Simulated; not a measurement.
# Simulated STM of Nb(100)-p(2x2)-H, hollow site

Aim: Tersoff-Hamann images and vacuum spectra of Nb(100)-p(2x2)-H, hollow site.

Main program and level: unnamed code; plane-wave DFT, PBEsol, built-in PAW, in the first sound run; inputs show where later runs differ.

This is a report of a sequence of runs, with most program output left out.

## Step 1: The starting structure

The cell holds 21 atoms: 20 Nb and 1 H. Cell: a = 6.600 Å, b = 6.600 Å, c = 24.100 Å, α = 90.0°, β = 90.0°, γ = 90.0°. Vacuum lies along c.

## Step 2: Relaxation

The structure is relaxed first, because levels and dipoles at a surface follow the positions of the outer atoms.

Input file input.yaml:

```yaml
crystal:
  lattice:
    - [6.6, 0.0, 0.0]
    - [0.0, 6.6, 0.0]
    - [0.0, 0.0, 24.1]
  atoms:
    - { symbol: Nb, position: [0.0, 0.0, 0.3526970954] }
    - { symbol: Nb, position: [0.0, 0.5, 0.3526970954] }
    - { symbol: Nb, position: [0.5, 0.0, 0.3526970954] }
    - { symbol: Nb, position: [0.5, 0.5, 0.3526970954] }
    - { symbol: Nb, position: [0.25, 0.25, 0.4211618257] }
    - { symbol: Nb, position: [0.25, 0.75, 0.4211618257] }
    - { symbol: Nb, position: [0.75, 0.25, 0.4211618257] }
    - { symbol: Nb, position: [0.75, 0.75, 0.4211618257] }
    - { symbol: Nb, position: [0.0, 0.0, 0.489626556] }
    - { symbol: Nb, position: [0.0, 0.5, 0.489626556] }
    - { symbol: Nb, position: [0.5, 0.0, 0.489626556] }
    - { symbol: Nb, position: [0.5, 0.5, 0.489626556] }
    - { symbol: Nb, position: [0.25, 0.25, 0.5580912863] }
    - { symbol: Nb, position: [0.25, 0.75, 0.5580912863] }
    - { symbol: Nb, position: [0.75, 0.25, 0.5580912863] }
    - { symbol: Nb, position: [0.75, 0.75, 0.5580912863] }
    - { symbol: Nb, position: [0.0, 0.0, 0.6265560166] }
    - { symbol: Nb, position: [0.0, 0.5, 0.6265560166] }
    - { symbol: Nb, position: [0.5, 0.0, 0.6265560166] }
    - { symbol: Nb, position: [0.5, 0.5, 0.6265560166] }
    - { symbol: H, position: [0.25, 0.25, 0.6473029046] }
kpoints:
  mp_grid: { grid: [4, 4, 1] }
hamiltonian:
  xc: pbesol
scf:
  occupations: { method: fermi_dirac, width: 0.1 }
  convergence: { dr2_threshold: 1.0e-08 }
efield:
  axis: 3
  dipole_correction: true
  ramp_position: 0.97
  ramp_width: 0.06
relax:
  f_tol: 0.015
  max_steps: 90
  constraints: [{ sites: [0, 1, 2, 3, 4, 5, 6, 7] }]
output:
  write_potential: true
  write_density: true
  volumetric_format: npy
```

Command:

```console
$ dft run input.yaml --threads 4 --pin off --max-ram 6144MiB --backend cpu --events-out ev --progress --plain --runs-dir out
```

Elapsed: 68 s, on 4 threads of Intel Xeon 6975P-C (Granite Rapids), shared host; peak memory 3.1 GiB; 4.3 min of CPU time.

Step by step:

| step | energy less that of the first step (eV) | largest force component (eV/Å) |
| --- | --- | --- |
| 1 | 0.0000 | 1.4378 |
| 2 | -0.6947 | 0.9821 |
| 3 | -0.8762 | 0.3113 |
| 4 | -0.8930 | 0.0514 |
| 5 | -0.8936 | 0.0136 |

The run keeps the 8 symmetry operations that it works with, so distortions that break them were not tested.

The atoms that moved most (Å):

| atom | dx | dy | dz | length |
| --- | --- | --- | --- | --- |
| Nb17 | -0.004 | -0.004 | -0.286 | 0.286 |
| Nb20 | 0.004 | 0.004 | -0.286 | 0.286 |
| Nb18 | -0.004 | 0.004 | -0.286 | 0.286 |
| Nb19 | 0.004 | -0.004 | -0.286 | 0.286 |
| H21 | 0.000 | 0.000 | -0.210 | 0.210 |
| Nb16 | 0.000 | 0.000 | -0.062 | 0.062 |
| Nb9 | 0.001 | 0.001 | -0.057 | 0.057 |
| Nb10 | 0.001 | -0.001 | -0.057 | 0.057 |

This step gave:

| Property | Result |
| --- | --- |
| energy at zero smearing | -89910.4041 eV |
| work function, upper face | 3.661 eV |
| work function, lower face | 3.806 eV |
| dipole along the normal | 0.03491 e·Å |
| step between the vacuum levels | -0.1450 eV |

The relaxation took 5 steps and lowered the energy by 0.89 eV; the largest force on the free atoms ends at 0.014 eV/Å.

The work function of the upper face is 3.66 eV.

## Step 3: Band densities for the images

This step: plane-wave DFT, PBEsol, built-in PAW; Tersoff-Hamann images.

In the Tersoff-Hamann model the current follows the density of the states between the Fermi level and the bias, at the tip's place. That density is a faint tail, so the mesh is dense, empty bands are added and converged tightly, and narrow windows give the spectrum.

Input file input.yaml:

```yaml
crystal:
  lattice:
    - [6.6, 0.0, 0.0]
    - [0.0, 6.6, 0.0]
    - [0.0, 0.0, 24.1]
  atoms:
    - { symbol: Nb, position: [0.0, 0.0, 0.3526970954] }
    - { symbol: Nb, position: [0.0, 0.5, 0.3526970954] }
    - { symbol: Nb, position: [0.5, 0.0, 0.3526970954] }
    - { symbol: Nb, position: [0.5, 0.5, 0.3526970954] }
    - { symbol: Nb, position: [0.25, 0.25, 0.4211618257] }
    - { symbol: Nb, position: [0.25, 0.75, 0.4211618257] }
    - { symbol: Nb, position: [0.75, 0.25, 0.4211618257] }
    - { symbol: Nb, position: [0.75, 0.75, 0.4211618257] }
    - { symbol: Nb, position: [0.0001024238, 0.0001024238, 0.4872770638] }
    - { symbol: Nb, position: [0.0001024238, 0.4998975762, 0.4872770638] }
    - { symbol: Nb, position: [0.4998975762, 0.0001024238, 0.4872770638] }
    - { symbol: Nb, position: [0.4998975762, 0.4998975762, 0.4872770638] }
    - { symbol: Nb, position: [0.25, 0.25, 0.5566694488] }
    - { symbol: Nb, position: [0.25, 0.75, 0.5573239787] }
    - { symbol: Nb, position: [0.75, 0.25, 0.5573239787] }
    - { symbol: Nb, position: [0.75, 0.75, 0.5555391941] }
    - { symbol: Nb, position: [-0.0006224463, -0.0006224463, 0.614680141] }
    - { symbol: Nb, position: [-0.0006224463, 0.5006224463, 0.614680141] }
    - { symbol: Nb, position: [0.5006224463, -0.0006224463, 0.614680141] }
    - { symbol: Nb, position: [0.5006224463, 0.5006224463, 0.614680141] }
    - { symbol: H, position: [0.25, 0.25, 0.6385738706] }
kpoints:
  mp_grid: { grid: [10, 10, 1] }
hamiltonian:
  xc: pbesol
scf:
  occupations: { method: fermi_dirac, width: 0.05 }
  convergence: { dr2_threshold: 1.0e-09 }
  n_extra_bands: 39
efield:
  axis: 3
  dipole_correction: true
  ramp_position: 0.97
  ramp_width: 0.06
output:
  band_densities:
    - { e_range: [-0.1, 0] }
    - { e_range: [-0.5, 0] }
    - { e_range: [-1.0, 0] }
    - { e_range: [0, 0.1] }
    - { e_range: [0, 0.5] }
    - { e_range: [0, 1.0] }
    - { e_range: [-2.0, -1.8] }
    - { e_range: [-1.8, -1.6] }
    - { e_range: [-1.6, -1.4] }
    - { e_range: [-1.4, -1.2] }
    - { e_range: [-1.2, -1.0] }
    - { e_range: [-1.0, -0.8] }
    - { e_range: [-0.8, -0.6] }
    - { e_range: [-0.6, -0.4] }
    - { e_range: [-0.4, -0.2] }
    - { e_range: [-0.2, 0.0] }
    - { e_range: [0.0, 0.2] }
    - { e_range: [0.2, 0.4] }
    - { e_range: [0.4, 0.6] }
    - { e_range: [0.6, 0.8] }
    - { e_range: [0.8, 1.0] }
    - { e_range: [1.0, 1.2] }
    - { e_range: [1.2, 1.4] }
    - { e_range: [1.4, 1.6] }
    - { e_range: [1.6, 1.8] }
    - { e_range: [1.8, 2.0] }
  band_residual_tolerance: 0.0001
  dos: { projected: true, e_range: [-5, 4] }
  write_potential: true
  write_density: true
  volumetric_format: npy
basis:
  ecutwfc: "600 eV"
```

Run time: 4.5 min. Hardware: 4 threads; peak memory 4.9 GiB; 17 min of CPU time.

This step gave:

```yaml
energy_at_zero_smearing: -89910.4216 eV
work_function_upper_face: 3.633 eV
work_function_lower_face: 3.794 eV
dipole_along_the_normal: 0.03887 e·Å
decay_constant_at_minus_0p1_v: 0.9405 Å⁻¹
decay_constant_at_minus_0p5_v: 1.004 Å⁻¹
decay_constant_at_minus_1_v: 1.039 Å⁻¹
decay_constant_at_plus_0p1_v: 0.9245 Å⁻¹
decay_constant_at_plus_0p5_v: 0.9262 Å⁻¹
decay_constant_at_plus_1_v: 0.9179 Å⁻¹
step_between_the_vacuum_levels: -0.1615 eV
```

Tip height over the top atom over a1 and a2. Constant current at the density 7.573e-05 e/Å^3, sample bias +0.1 V.

Ten even steps from '0' (2.31 Å) to '9' (2.53 Å):
```
888888998888888889999999988
888899999998888899999999988
889999999999988999999999999
999999999999999999999999999
999999999999999999999999999
999999999999999999999999999
999999999999999999999999999
999999999999999999999999999
999999999999999999999999999
999999999999999999999999999
888999999998888899999999998
888889999988888889999999988
777888888888778889999999888
777777777777777889999999888
776666666666777889999999988
776555445556678889999999988
776543333445678899999999998
875432112245678999999999998
875421001235678999999999998
875421000134678999999999999
875421000134678999999999999
875431111235678999999999998
776433222345678899999999998
776544444455678899999999988
776665555566677889999999988
777777777777777889999999888
777778888877777889999999888
```
Columns: a1 from 0 to 0.963; rows upwards: a2 from 0 to 0.963.

Tip height over the top atom over a1 and a2. Constant current at the density 5.089e-06 e/Å^3, sample bias +0.1 V.

Values in Å, 12 rows by 16 columns, each cell a mean:
```
3.999 3.999 4.000 4.002 4.003 4.001 3.999 3.999 4.000 4.004 4.009 4.013 4.015 4.012 4.007 4.002
4.008 4.010 4.012 4.015 4.016 4.014 4.011 4.009 4.008 4.010 4.013 4.016 4.017 4.015 4.012 4.009
4.014 4.016 4.018 4.021 4.021 4.020 4.017 4.014 4.014 4.014 4.017 4.019 4.019 4.017 4.016 4.014
4.012 4.014 4.017 4.019 4.020 4.018 4.016 4.013 4.012 4.013 4.016 4.018 4.019 4.017 4.014 4.013
4.004 4.005 4.007 4.010 4.011 4.009 4.006 4.004 4.004 4.007 4.011 4.015 4.016 4.013 4.010 4.006
3.995 3.993 3.993 3.994 3.994 3.993 3.992 3.993 3.997 4.002 4.008 4.013 4.014 4.011 4.006 4.000
3.988 3.981 3.976 3.974 3.974 3.975 3.978 3.984 3.991 4.000 4.009 4.014 4.015 4.012 4.005 3.997
3.985 3.973 3.963 3.956 3.955 3.958 3.967 3.978 3.990 4.003 4.013 4.018 4.019 4.016 4.009 3.998
3.985 3.970 3.956 3.946 3.944 3.949 3.961 3.977 3.992 4.005 4.015 4.020 4.021 4.019 4.012 4.001
3.985 3.971 3.958 3.950 3.948 3.952 3.963 3.977 3.991 4.005 4.014 4.019 4.021 4.018 4.011 4.000
3.986 3.976 3.968 3.963 3.962 3.965 3.971 3.980 3.990 4.001 4.011 4.016 4.018 4.014 4.007 3.998
3.991 3.986 3.983 3.983 3.983 3.983 3.984 3.988 3.994 4.001 4.008 4.013 4.014 4.011 4.005 3.998
```
Columns: a1 from 0 to 0.963; rows upwards: a2 from 0 to 0.963.

Tip height over the top atom over a1 and a2. Constant current at the density 1.011e-03 e/Å^3, sample bias +0.5 V.

Ten even steps from '_' (2.38 Å) to '@' (2.53 Å):
```
@@@@@@@@@@%%%%%%%%%%@@@@@@@@@@@@@@@@@@%%%%%%%%@@@@@@@@
@@@@@@@@%%%%%%%%%%%%@@@@@@@@@@@@@@@@%%%%%%%%%%%%@@@@@@
@@@@@@%%%%########%%%%@@@@@@@@@@@@%%%%########%%%%@@@@
@@@@%%%%####******####%%@@@@@@@@%%####******####%%%%@@
@@%%%%##****++++++**##%%%%@@@@%%%%##****++++**####%%%%
%%%%%%##**++++++++****##%%%%%%%%####**++++++++**##%%%%
%%%%%%##**++++++++++**##%%%%%%%%##****++++++++**##%%%%
@@%%%%##**++++++++**####%%%%%%%%####**++++++****##%%%%
@@@@%%%%##**********##%%%%@@@@%%%%##**********##%%%%@@
@@@@@@%%############%%%%@@@@@@@@%%%%####**######%%@@@@
@@@@@@@@%%%%####%%%%%%@@@@@@@@@@@@%%%%######%%%%@@@@@@
@@@@@@@@%%%%%%%%%%%%@@@@@@@@@@@@@@@@%%%%%%%%%%@@@@@@@@
@@@@@@@@@@%%%%%%%%%%@@@@@@@@@@@@@@@@@@%%%%%%@@@@@@@@@@
@@@@@@@@%%%%%%##%%%%%%@@@@@@@@@@@@@@@@%%%%%%@@@@@@@@@@
@@@@@@%%####****####%%%%@@@@@@@@@@@@%%%%%%%%%%@@@@@@@@
@@@@%%##**++++++++**####%%@@@@@@@@%%%%######%%%%@@@@@@
@@%%##**++==----====**##%%%%@@@@%%%%####****####%%@@@@
%%%%**++==::::::::--==**##%%%%%%%%##****++****##%%%%%%
%%##**==--..____..::==++##%%%%%%%%##**++++++++**##%%%%
%%##**==::..______::--++**##%%%%####**++++++++**##%%%%
%%##**==--..______::--++**%%%%%%####**++++++++**##%%%%
%%##**++--::......::==++##%%%%%%%%##**++++++**####%%%%
%%%%##**==----::--==++**##%%@@%%%%####********##%%%%@@
@@%%%%##**++======++**##%%@@@@@@@@%%%%########%%%%@@@@
@@@@%%%%##**********##%%@@@@@@@@@@@@%%%%%%%%%%%%@@@@@@
@@@@@@%%%%########%%%%@@@@@@@@@@@@@@@@%%%%%%%%@@@@@@@@
@@@@@@@@%%%%%%%%%%%%@@@@@@@@@@@@@@@@@@@@%%%%@@@@@@@@@@
```
Columns: a1 from 0 to 0.963; rows upwards: a2 from 0 to 0.963.

Tip height over the top atom over a1 and a2. Constant current at the density 2.317e-05 e/Å^3, sample bias -0.5 V.

Ten even steps from '0' (3.90 Å) to '9' (4.02 Å):
```
999888778889999999999999999
999998888899999999988889999
999999999999999998888888999
999999999999999998887788899
999999999999999988877778889
999999999999999988777777889
999999999999999888777777889
999999999999999988777778889
999999999999999988877788899
999999999999999998888888899
999998888999999999888889999
999988888889999999998999999
999887777788999999999999999
998776666678899999999999999
987665555567889999999999999
876654334456788999999999999
876433222345678899999999998
765421111234567899999999988
764321000124567889999999988
654310000123567889999999987
654310000123567889999999987
764321001134567889999999988
765432112235678899999999998
876543333446678999999999998
887654444566789999999999999
988766556677899999999999999
998877667788999999999999999
```
Columns: a1 from 0 to 0.963; rows upwards: a2 from 0 to 0.963.

Density over a1 and a2. Constant height 4 Å over the top atom, sample bias +0.5 V.

Ten even steps from '_' (6.39 × 1e-5 e/Å³) to '@' (6.98 × 1e-5 e/Å³):
```
%%%%%%##################%%%%@@@@@@@@@@@@@@@@@@@@@@@@@@
@@%%%%%%%%%%%%%%%%%%%%%%%%@@@@@@@@@@@@@@@@@@@@@@@@@@@@
@@@@@@%%%%%%%%%%%%%%%%%%@@@@@@@@@@@@@@@@@@@@@@@@@@@@@@
@@@@@@@@@@%%%%%%%%%%@@@@@@@@@@@@@@@@@@@@@@@@@@@@@@@@@@
@@@@@@@@@@@@%%%%%%@@@@@@@@@@@@@@@@@@@@@@@@@@@@@@@@@@@@
@@@@@@@@@@@@%%%%%%@@@@@@@@@@@@@@@@@@@@@@@@@@@@@@@@@@@@
@@@@@@@@@@@@%%%%%%@@@@@@@@@@@@@@@@@@@@@@@@@@@@@@@@@@@@
@@@@@@@@@@@@%%%%%%@@@@@@@@@@@@@@@@@@@@@@@@@@@@@@@@@@@@
@@@@@@@@@@%%%%%%%%@@@@@@@@@@@@@@@@@@@@@@@@@@@@@@@@@@@@
@@@@@@@@%%%%%%%%%%%%%%@@@@@@@@@@@@@@@@@@@@@@@@@@@@@@@@
@@@@%%%%%%%%%%%%%%%%%%%%%%@@@@@@@@@@@@@@@@@@@@@@@@@@@@
@@%%%%%%############%%%%%%%%@@@@@@@@@@@@@@@@@@@@@@@@@@
%%%%######********######%%%%%%@@@@@@@@@@@@@@@@@@@@@@@@
%%####****++++++++******##%%%%%%@@@@@@@@@@@@@@@@@@@@%%
####**++++========++++****##%%%%%%@@@@@@@@@@@@@@@@%%%%
##**++====----------==++****##%%%%@@@@@@@@@@@@@@%%%%##
**++====--::::::::::--==++**##%%%%%%@@@@@@@@@@@@%%%%##
**++==--::..........::--++**####%%%%@@@@@@@@@@%%%%%%##
**++==::..________..::--==++**##%%%%%%%%%%%%%%%%%%%%##
**++--::..________..::--==++**##%%%%%%%%%%%%%%%%%%%%##
**++--::..________..::--==++**##%%%%%%%%%%%%%%%%%%%%##
**++==--::..______..::--==++**##%%%%%%@@@@@@@@%%%%%%##
**++==--::::......::--==++**####%%%%@@@@@@@@@@@@%%%%##
##**++==----::::::--====++**##%%%%@@@@@@@@@@@@@@%%%%##
##****++====----======++**####%%%%@@@@@@@@@@@@@@@@%%%%
%%##****++++++++++++++**####%%%%@@@@@@@@@@@@@@@@@@%%%%
%%%%####**************####%%%%@@@@@@@@@@@@@@@@@@@@@@%%
```
Columns: a1 from 0 to 0.963; rows upwards: a2 from 0 to 0.963.

The local density of states 4 A over the top atom by energy, zero at the Fermi level; values in e/(Å³ eV):

| energy (eV) | mean over the cell | over H (atom 21) | over Nb (atom 17) |
| --- | --- | --- | --- |
| -1.90 | 2.3e-6 | 6.8e-7 | 1.8e-6 |
| -1.70 | 2.4e-6 | 1.4e-6 | 1.9e-6 |
| -1.50 | 1.9e-6 | 2.1e-6 | 1.4e-6 |
| -1.30 | 7.6e-6 | 7.7e-6 | 7.3e-6 |
| -1.10 | 1.3e-5 | 1.1e-5 | 1.2e-5 |
| -0.90 | 1.3e-5 | 1.4e-5 | 1.3e-5 |
| -0.70 | 3.1e-5 | 2.6e-5 | 3.2e-5 |
| -0.50 | 4.2e-5 | 3.4e-5 | 4.3e-5 |
| -0.30 | 3.9e-5 | 3.2e-5 | 4.0e-5 |
| -0.10 | 5.2e-5 | 4.7e-5 | 5.4e-5 |
| -0.05 | 7.5e-5 | 7.4e-5 | 7.4e-5 |
| 0.05 | 5.1e-5 | 4.6e-5 | 5.0e-5 |
| 0.10 | 1.7e-4 | 1.7e-4 | 1.7e-4 |
| 0.30 | 1.5e-4 | 1.3e-4 | 1.5e-4 |
| 0.50 | 6.5e-5 | 5.7e-5 | 6.3e-5 |
| 0.70 | 9.6e-5 | 9.8e-5 | 9.7e-5 |
| 0.90 | 1.6e-4 | 1.4e-4 | 1.6e-4 |
| 1.10 | 1.4e-4 | 1.1e-4 | 1.4e-4 |
| 1.30 | 1.7e-4 | 1.4e-4 | 1.8e-4 |
| 1.50 | 3.9e-4 | 2.9e-4 | 4.2e-4 |
| 1.70 | 1.8e-4 | 1.1e-4 | 2.1e-4 |
| 1.90 | 4.3e-4 | 2.9e-4 | 5.2e-4 |

States from 0 to 0.5 eV. Planar mean of the window's density against height over the top atom:

| height over the top atom (Å) | planar mean of the window's density (e/Å³) |
| --- | --- |
| 1.50 | 0.00527 |
| 1.75 | 0.00355 |
| 2.00 | 0.00236 |
| 2.25 | 0.00155 |
| 2.50 | 0.00101 |
| 2.75 | 6.5e-4 |
| 3.00 | 4.2e-4 |
| 3.25 | 2.7e-4 |
| 3.50 | 1.7e-4 |
| 3.75 | 1.1e-4 |
| 4.00 | 6.9e-5 |
| 4.25 | 4.3e-5 |
| 4.50 | 2.7e-5 |
| 4.75 | 1.7e-5 |
| 5.00 | 1.0e-5 |
| 5.25 | 6.4e-6 |
| 5.50 | 4.0e-6 |
| 5.75 | 2.4e-6 |
| 6.00 | 1.5e-6 |
| 6.25 | 9.3e-7 |
| 6.50 | 5.7e-7 |
| 6.75 | 3.5e-7 |
| 7.00 | 2.2e-7 |

Projected DOS per atom over height of the atomic layer and energy from the Fermi level. Layers: Nb4 Nb4 Nb4 Nb4 Nb4 H from below.

Ten even steps from '_' (0.01 states/eV) to '@' (2.50 states/eV), each cell a mean:
```
::======::__
::====--::__
##====--**__
##::==::++__
==..::..--__
++::::..++__
@@::--::##__
@@==::--@@__
##--::--++__
##==++==**__
++====--**__
##++++++**__
++##**##++__
==++--++==__
==++++++++__
++++======__
--++**++==__
..--====::__
..::::--..__
____________
____________
____________
```
Columns: height of the atomic layer (Å) from 8.5 to 15.4 (not evenly spaced); rows upwards: energy from the Fermi level (eV) from -4.97 to 2.94.

Band density in the ca plane at fractional y = 0.250, with atoms of Nb and H within 0.2 Å of it.

Values in units of 1e-2 Å⁻³, 10 rows by 16 columns, each cell a mean:
```
0.3 0.4 0.3 0.3 0.4 0.3 0.2 0.3 0.4 0.2 0.0 0.0 0.0 0.0 0.0 0.0
0.2 0.3 0.8 1.0 0.5 0.4 0.9 0.6 0.3 0.1 0.0 0.0 0.0 0.0 0.0 0.0
0.2 0.2 0.8 1.4 0.3 0.3 1.3 0.5 0.3 0.1 0.0 0.0 0.0 0.0 0.0 0.0
0.2 0.3 0.6 0.7 0.5 0.3 0.5 0.5 0.4 0.2 0.0 0.0 0.0 0.0 0.0 0.0
0.3 0.4 0.2 0.3 0.4 0.3 0.2 0.3 0.4 0.2 0.0 0.0 0.0 0.0 0.0 0.0
0.2 0.4 0.3 0.3 0.5 0.4 0.2 0.3 0.3 0.2 0.0 0.0 0.0 0.0 0.0 0.0
0.1 0.4 0.7 1.0 0.5 0.7 1.1 0.6 0.2 0.1 0.0 0.0 0.0 0.0 0.0 0.0
0.1 0.3 0.8 1.4 0.4 0.6 1.4 0.6 0.3 0.1 0.0 0.0 0.0 0.0 0.0 0.0
0.2 0.4 0.6 0.6 0.5 0.6 0.7 0.5 0.2 0.1 0.0 0.0 0.0 0.0 0.0 0.0
0.3 0.4 0.2 0.3 0.4 0.4 0.2 0.2 0.3 0.2 0.0 0.0 0.0 0.0 0.0 0.0
```
Columns run along c (16.0 Å, from fractional 0.29 to 0.96 of the cell), rows up along a (6.6 Å). Atoms in or near the plane, at fractional coordinates: Nb at (0.42, 0.25), Nb at (0.42, 0.75), Nb at (0.56, 0.25), Nb at (0.56, 0.75), H at (0.64, 0.25).

(Part 1 of 2 ends here.)

[Logs are printed without paths, hosts, clocks, repeated set-up lines and the standing remarks that a program may print on its own settings, such as how far it seeks lower states.]

[Hosts, paths, dates, database ids (printed as entryN), source tags and the programs' standing remarks are cut or masked in the printed files.]
